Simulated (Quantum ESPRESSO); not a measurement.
# CdF2 (invented, CdI2 type): band edges, effective masses and transport, part 3 of 6

Aim: where do the bands of CdF2 (invented, CdI2 type) have their extrema, how heavy are electrons and holes, and what Seebeck coefficient follows?

Quantum ESPRESSO 7.5; DFT PBE, scalar-relativistic, plane waves, GBRV ultrasoft pseudopotentials.

So far, gap on the ground-state mesh (eV): step 2 (a first look on a coarse mesh) 3.17; step 3 (relaxation) 3.25. The relaxed cell has a = 3.547, c = 4.636 Å (conventional setting).

### Step 4. Ground state

The self-consistent density of the unstrained cell, on which its band runs build.

scf.in

```
&control
   calculation = 'scf'
   prefix = 'x'
   outdir = './tmp'
   pseudo_dir = './pseudo'
   tprnfor = .true.
   tstress = .true.
/
&system
   ibrav = 0
   nat = 3
   ntyp = 2
   ecutwfc = 45.0
   ecutrho = 270.0
   occupations = 'fixed'
   nbnd = 15
/
&electrons
   conv_thr = 1.0d-12
   mixing_beta = 0.7
   electron_maxstep = 100
/
ATOMIC_SPECIES
 Cd    112.4140  Cd.upf
 F      18.9984  F.upf
CELL_PARAMETERS angstrom
     3.546731474    0.000000000    0.000000000
    -1.773365737    3.071559557    0.000000000
     0.000000000    0.000000000    4.636120192
ATOMIC_POSITIONS crystal
 Cd     0.000000000   0.000000000   0.000000000
 F      0.333333333   0.666666667   0.216182014
 F      0.666666667   0.333333333   0.783817986
K_POINTS automatic
 9 9 4 0 0 0
```

Launch:

```sh
$ OMP_NUM_THREADS=1 mpirun -n 4 pw.x -nk 4 -in scf.in > scf.out
```

What it wrote:

```text
[banner, memory and clock lines left out]
Program PWSCF v.7.5

     Message from routine setup:
     using ibrav=0 with symmetry is DISCOURAGED, use correct ibrav instead

     G-vector sticks info

     bravais-lattice index     =            0
     lattice parameter (alat)  =       6.7024  a.u.
     unit-cell volume          =     340.8306 (a.u.)^3
     number of atoms/cell      =            3
     number of atomic types    =            2
     number of electrons       =        26.00
     number of Kohn-Sham states=           15
     kinetic-energy cutoff     =      45.0000  Ry
     charge density cutoff     =     270.0000  Ry
     scf convergence threshold =      1.0E-12
     mixing beta               =       0.7000
     number of iterations used =            8  plain     mixing
     Exchange-correlation=  SLA  PW   PBX  PBC
                           (   1   4   3   4   0   0   0)

     celldm(1)=   6.702351  celldm(2)=   0.000000  celldm(3)=   0.000000
     celldm(4)=   0.000000  celldm(5)=   0.000000  celldm(6)=   0.000000

     crystal axes: (cart. coord. in units of alat)
               a(1) = (   1.000000   0.000000   0.000000 )
               a(2) = (  -0.500000   0.866025   0.000000 )
               a(3) = (   0.000000   0.000000   1.307153 )

     reciprocal axes: (cart. coord. in units 2 pi/alat)
               b(1) = (  1.000000  0.577350 -0.000000 )
               b(2) = (  0.000000  1.154701  0.000000 )
               b(3) = (  0.000000 -0.000000  0.765021 )

     PseudoPot. # 1 for Cd read from file:
     ./pseudo/Cd.upf
     Pseudo is Ultrasoft + core correction, Zval = 12.0
     Using radial grid of  889 points,  6 beta functions with:
                l(1) =   0
                l(2) =   0
                l(3) =   1
                l(4) =   1
                l(5) =   2
                l(6) =   2
     Q(r) pseudized with  6 coefficients,  rinner =    1.000   1.000   1.000
                                                       1.000   1.000

     PseudoPot. # 2 for F  read from file:
     ./pseudo/F.upf
     Pseudo is Ultrasoft, Zval =  7.0
     Using radial grid of  799 points,  4 beta functions with:
                l(1) =   0
                l(2) =   0
                l(3) =   1
                l(4) =   1
     Q(r) pseudized with  8 coefficients,  rinner =    0.950   0.950   0.950

     atomic species   valence    mass     pseudopotential
     Cd               12.00   112.41400     Cd( 1.00)
     F                 7.00    18.99840     F ( 1.00)

     12 Sym. Ops., with inversion, found

   Cartesian axes

     site n.     atom                  positions (alat units)
         1        Cd     tau(   1) = (   0.0000000   0.0000000   0.0000000  )
         2        F      tau(   2) = (  -0.0000000   0.5773503   0.2825829  )
         3        F      tau(   3) = (   0.5000000   0.2886751   1.0245699  )

     number of k points=    43
                       cart. coord. in units 2pi/alat
        k(    1) = (   0.0000000   0.0000000   0.0000000), wk =   0.0061728
        k(    2) = (   0.0000000   0.0000000   0.1912554), wk =   0.0123457
        k(    3) = (   0.0000000   0.0000000  -0.3825107), wk =   0.0061728
        k(    4) = (   0.0000000   0.1283001   0.0000000), wk =   0.0370370
        k(    5) = (   0.0000000   0.1283001   0.1912554), wk =   0.0370370
        k(    6) = (   0.0000000   0.1283001  -0.3825107), wk =   0.0370370
        k(    7) = (   0.0000000   0.2566001   0.0000000), wk =   0.0370370
        k(    8) = (   0.0000000   0.2566001   0.1912554), wk =   0.0370370
        k(    9) = (   0.0000000   0.2566001  -0.3825107), wk =   0.0370370
        k(   10) = (   0.0000000   0.3849002   0.0000000), wk =   0.0370370
        k(   11) = (   0.0000000   0.3849002   0.1912554), wk =   0.0370370
        k(   12) = (   0.0000000   0.3849002  -0.3825107), wk =   0.0370370
        k(   13) = (   0.0000000   0.5132002   0.0000000), wk =   0.0370370
        k(   14) = (   0.0000000   0.5132002   0.1912554), wk =   0.0370370
        k(   15) = (   0.0000000   0.5132002  -0.3825107), wk =   0.0370370
        k(   16) = (   0.1111111   0.1924501   0.0000000), wk =   0.0370370
[...]
k(   36) = (   0.3333333   0.5773503  -0.3825107), wk =   0.0123457
        k(   37) = (   0.0000000   0.1283001  -0.1912554), wk =   0.0370370
        k(   38) = (   0.0000000   0.2566001  -0.1912554), wk =   0.0370370
        k(   39) = (   0.0000000   0.3849002  -0.1912554), wk =   0.0370370
        k(   40) = (   0.0000000   0.5132002  -0.1912554), wk =   0.0370370
        k(   41) = (  -0.1111111   0.3207501  -0.1912554), wk =   0.0740741
        k(   42) = (  -0.1111111   0.4490502  -0.1912554), wk =   0.0740741
        k(   43) = (  -0.2222222   0.5132002  -0.1912554), wk =   0.0740741

     Dense  grid:    25539 G-vectors     FFT dimensions: (  36,  36,  45)

     Smooth grid:    13867 G-vectors     FFT dimensions: (  30,  30,  40)

     Initial potential from superposition of free atoms

     starting charge      25.5000, renormalised to      26.0000

     negative rho (up, down):  2.192E-02 0.000E+00
     Starting wfcs are   17 randomized atomic wfcs

     per-process dynamical memory:    25.2 Mb

     Self-consistent Calculation

     iteration #  1     ecut=    45.00 Ry     beta= 0.70
     Davidson diagonalization with overlap
     ethr =  1.00E-02,  avg # of iterations =  2.0

     Threshold (ethr) on eigenvalues was too large:
     Diagonalizing with lowered threshold

     Davidson diagonalization with overlap
     ethr =  5.11E-04,  avg # of iterations =  1.0

     negative rho (up, down):  2.202E-02 0.000E+00

     total energy              =    -212.05381604 Ry
     estimated scf accuracy    <       0.12781319 Ry

     iteration #  2     ecut=    45.00 Ry     beta= 0.70
     Davidson diagonalization with overlap
     ethr =  4.92E-04,  avg # of iterations =  2.3

     negative rho (up, down):  2.231E-02 0.000E+00

     total energy              =    -212.07435203 Ry
     estimated scf accuracy    <       0.15019650 Ry

     iteration #  3     ecut=    45.00 Ry     beta= 0.70
     Davidson diagonalization with overlap
     ethr =  4.92E-04,  avg # of iterations =  2.0

     negative rho (up, down):  2.242E-02 0.000E+00

     total energy              =    -212.10506023 Ry
     estimated scf accuracy    <       0.00147270 Ry

     iteration #  4     ecut=    45.00 Ry     beta= 0.70
     Davidson diagonalization with overlap
     ethr =  5.66E-06,  avg # of iterations =  3.0

     negative rho (up, down):  2.242E-02 0.000E+00

     total energy              =    -212.10517264 Ry
[...]
negative rho (up, down):  2.247E-02 0.000E+00

     End of self-consistent calculation

          k = 0.0000 0.0000 0.0000 (  1729 PWs)   bands (ev):

   -18.5715 -18.0641  -3.7800  -3.7800  -3.4345  -2.8040  -2.8040   0.0144
     0.4950   0.4950   1.1298   1.6199   1.6199   4.9344  10.8067

          k = 0.0000 0.0000 0.1913 (  1735 PWs)   bands (ev):

   -18.5433 -18.0939  -3.7768  -3.7768  -3.3786  -2.8069  -2.8069   0.0496
     0.4679   0.4679   0.8205   1.6502   1.6502   5.5165   9.7221

          k = 0.0000 0.0000-0.3825 (  1734 PWs)   bands (ev):

   -18.5108 -18.1280  -3.7737  -3.7737  -3.3198  -2.8096  -2.8096   0.1328
     0.4420   0.4420   0.4941   1.6794   1.6794   6.2747   8.6566

          k = 0.0000 0.1283 0.0000 (  1725 PWs)   bands (ev):

   -18.5455 -18.0761  -3.7240  -3.7044  -3.3799  -2.8423  -2.8199  -0.1597
     0.4137   0.4425   1.1215   1.5016   1.6049   5.3285  11.1091

          k = 0.0000 0.1283 0.1913 (  1733 PWs)   bands (ev):

   -18.5189 -18.1038  -3.7252  -3.7076  -3.3286  -2.8464  -2.8217  -0.1838
     0.4505   0.4560   0.9054   1.4956   1.5939   5.8487   9.9734

          k = 0.0000 0.1283-0.3825 (  1734 PWs)   bands (ev):

   -18.4878 -18.1361  -3.7196  -3.7107  -3.2779  -2.8499  -2.8260  -0.1767
     0.4138   0.5401   0.6166   1.4995   1.6407   6.5421   8.9002

          k = 0.0000 0.2566 0.0000 (  1720 PWs)   bands (ev):

   -18.4766 -18.1090  -3.5886  -3.5135  -3.2334  -2.9318  -2.8345  -0.5246
     0.2349   0.2599   0.9443   1.3452   1.5997   6.3036  11.9055

          k = 0.0000 0.2566 0.1913 (  1744 PWs)   bands (ev):

   -18.4551 -18.1305  -3.5964  -3.5416  -3.2006  -2.9273  -2.8343  -0.5772
     0.3139   0.4120   0.9753   1.0962   1.5487   6.6975  10.6314

          k = 0.0000 0.2566-0.3825 (  1738 PWs)   bands (ev):

   -18.4276 -18.1583  -3.5916  -3.5422  -3.1845  -2.9241  -2.8398  -0.5610
     0.2902   0.3876   0.8053   1.1916   1.5775   7.2506   9.5232

          k = 0.0000 0.3849 0.0000 (  1734 PWs)   bands (ev):

   -18.3879 -18.1557  -3.4689  -3.3959  -3.0040  -2.9486  -2.7727  -0.7973
    -0.0941  -0.0293   0.6276   1.3408   1.6344   7.5155  12.1020

          k = 0.0000 0.3849 0.1913 (  1736 PWs)   bands (ev):

   -18.3745 -18.1680  -3.4832  -3.4387  -3.0240  -2.9075  -2.7704  -0.8312
    -0.0010   0.0401   0.7920   1.1176   1.5700   7.7679  11.4436

          k = 0.0000 0.3849-0.3825 (  1730 PWs)   bands (ev):

   -18.3522 -18.1896  -3.4850  -3.4421  -3.0310  -2.8887  -2.7736  -0.7880
    -0.1806   0.0543   0.8606   1.1779   1.5612   8.1737  10.2859

          k = 0.0000 0.5132 0.0000 (  1748 PWs)   bands (ev):

   -18.3079 -18.2076  -3.4414  -3.4270  -2.9035  -2.7248  -2.6576  -0.9024
    -0.4527  -0.2688   0.4618   1.3523   1.6712   8.6180  10.9428

          k = 0.0000 0.5132 0.1913 (  1736 PWs)   bands (ev):

   -18.3018 -18.2120  -3.4778  -3.4419  -2.8823  -2.7226  -2.6570  -0.9177
    -0.5110  -0.2046   0.6313   1.2874   1.6143   8.7320  11.2269

          k = 0.0000 0.5132-0.3825 (  1742 PWs)   bands (ev):

   -18.2860 -18.2265  -3.5023  -3.4519  -2.8431  -2.7249  -2.6579  -0.8548
    -0.7189  -0.1578   0.7779   1.3018   1.5742   8.9684  10.7850

          k = 0.1111 0.1925 0.0000 (  1733 PWs)   bands (ev):

   -18.4982 -18.0985  -3.6287  -3.5624  -3.2858  -2.9026  -2.8406  -0.4366
     0.3053   0.3133   1.0574   1.4107   1.5221   6.0083  11.6608

          k = 0.1111 0.1925 0.1913 (  1742 PWs)   bands (ev):

[...]
k = 0.1111 0.1925-0.3825 (  1732 PWs)   bands (ev):

[...]
k = 0.1111 0.3208 0.0000 (  1731 PWs)   bands (ev):

[...]
k = 0.1111 0.3208 0.1913 (  1735 PWs)   bands (ev):

[...]
k = 0.1111 0.3208-0.3825 (  1726 PWs)   bands (ev):

[...]
k = 0.1111 0.4491 0.0000 (  1737 PWs)   bands (ev):

[...]
k = 0.1111 0.4491 0.1913 (  1736 PWs)   bands (ev):

[...]
k = 0.1111 0.4491-0.3825 (  1744 PWs)   bands (ev):

[...]
k = 0.1111 0.5774 0.0000 (  1750 PWs)   bands (ev):

[...]
k = 0.1111 0.5774 0.1913 (  1743 PWs)   bands (ev):

[...]
k = 0.1111 0.5774-0.3825 (  1750 PWs)   bands (ev):

[...]
k = 0.2222 0.3849 0.0000 (  1733 PWs)   bands (ev):

[...]
k = 0.2222 0.3849 0.1913 (  1734 PWs)   bands (ev):

[...]
k = 0.2222 0.3849-0.3825 (  1736 PWs)   bands (ev):

[...]
k = 0.2222 0.5132 0.0000 (  1754 PWs)   bands (ev):

[...]
k = 0.2222 0.5132 0.1913 (  1743 PWs)   bands (ev):

[...]
k = 0.2222 0.5132-0.3825 (  1740 PWs)   bands (ev):

[...]
k = 0.3333 0.5774 0.0000 (  1773 PWs)   bands (ev):

[...]
k = 0.3333 0.5774 0.1913 (  1740 PWs)   bands (ev):

[...]
k = 0.3333 0.5774-0.3825 (  1734 PWs)   bands (ev):

   -18.2458 -18.2458  -3.2422  -3.2422  -2.8559  -2.8559  -2.8045  -1.1802
    -0.2191  -0.2191   0.0325   1.5116   1.5116   9.5673  11.6535

          k = 0.0000 0.1283-0.1913 (  1733 PWs)   bands (ev):

   -18.5186 -18.1042  -3.7184  -3.7091  -3.3295  -2.8458  -2.8243  -0.1529
     0.4013   0.4203   0.9168   1.4854   1.6507   5.8450   9.9674

          k = 0.0000 0.2566-0.1913 (  1744 PWs)   bands (ev):

   -18.4529 -18.1330  -3.5837  -3.5170  -3.2118  -2.9314  -2.8401  -0.5060
     0.2067   0.2382   0.8415   1.3699   1.6266   6.6928  10.5755

          k = 0.0000 0.3849-0.1913 (  1736 PWs)   bands (ev):

   -18.3686 -18.1744  -3.4706  -3.3995  -3.0166  -2.9242  -2.7761  -0.7494
    -0.2538  -0.0157   0.6582   1.4149   1.6264   7.7954  11.1899

          k = 0.0000 0.5132-0.1913 (  1736 PWs)   bands (ev):

   -18.2942 -18.2198  -3.4664  -3.4372  -2.8658  -2.7264  -2.6586  -0.8702
    -0.6323  -0.2243   0.5771   1.4020   1.6336   8.7855  11.0023

          k =-0.1111 0.3208-0.1913 (  1735 PWs)   bands (ev):

   -18.4001 -18.1569  -3.4934  -3.3696  -3.1383  -2.9723  -2.8085  -0.7435
    -0.0388   0.1968   0.7592   1.2987   1.5727   7.4008  11.0811

          k =-0.1111 0.4491-0.1913 (  1736 PWs)   bands (ev):

   -18.3217 -18.1991  -3.4261  -3.3546  -2.9190  -2.8928  -2.7126  -0.9282
    -0.4426  -0.0564   0.5850   1.3633   1.5758   8.4666  11.4199

          k =-0.2222 0.5132-0.1913 (  1743 PWs)   bands (ev):

   -18.2779 -18.2230  -3.3385  -3.2389  -2.9323  -2.8484  -2.7205  -1.1804
    -0.3606  -0.0593   0.3962   1.3104   1.4806   9.1113  11.8594

     highest occupied, lowest unoccupied level (ev):     1.6794    4.9344

!    total energy              =    -212.10522957 Ry
     estimated scf accuracy    <          8.7E-14 Ry

     The total energy is the sum of the following terms:
     one-electron contribution =     -98.05026457 Ry
     hartree contribution      =      68.26454336 Ry
     xc contribution           =     -58.17112983 Ry
     ewald contribution        =    -124.14837853 Ry

     convergence has been achieved in  11 iterations

     negative rho (up, down):  2.247E-02 0.000E+00

     Forces acting on atoms (cartesian axes, Ry/au):

     atom    1 type  1   force =     0.00000000    0.00000000    0.00000000
     atom    2 type  2   force =     0.00000000   -0.00000000    0.00000368
     atom    3 type  2   force =    -0.00000000   -0.00000000   -0.00000368

     Total force =     0.000005     Total SCF correction =     0.000000

     Computing stress (Cartesian axis) and pressure

     negative rho (up, down):  2.247E-02 0.000E+00
          total   stress  (Ry/bohr**3)                   (kbar)     P=        6.21
   0.00005200  -0.00000000   0.00000000            7.65       -0.00        0.00
   0.00000000   0.00005200  -0.00000000            0.00        7.65       -0.00
   0.00000000   0.00000000   0.00002261            0.00        0.00        3.33

     XML data file, charge density, pseudopotentials, collected wavefunctions
```

Wall time 6.2 s (4 MPI ranks of Arm Neoverse V2, shared host); peak memory 0.09 GiB.

At this level the gap is 3.25 eV on the k-mesh of the self-consistent run, which can miss the band edges.

[end of part 3 of 6]

[Launcher and loader lines and one remark on files are left out of these logs.]

[Logs are printed without paths, hosts, clocks, repeated set-up lines and the standing remarks that a program may print on its own settings, such as how far it seeks lower states.]

[Hosts, paths, dates, database ids (printed as entryN), source tags and the programs' standing remarks are cut or masked in the printed files.]
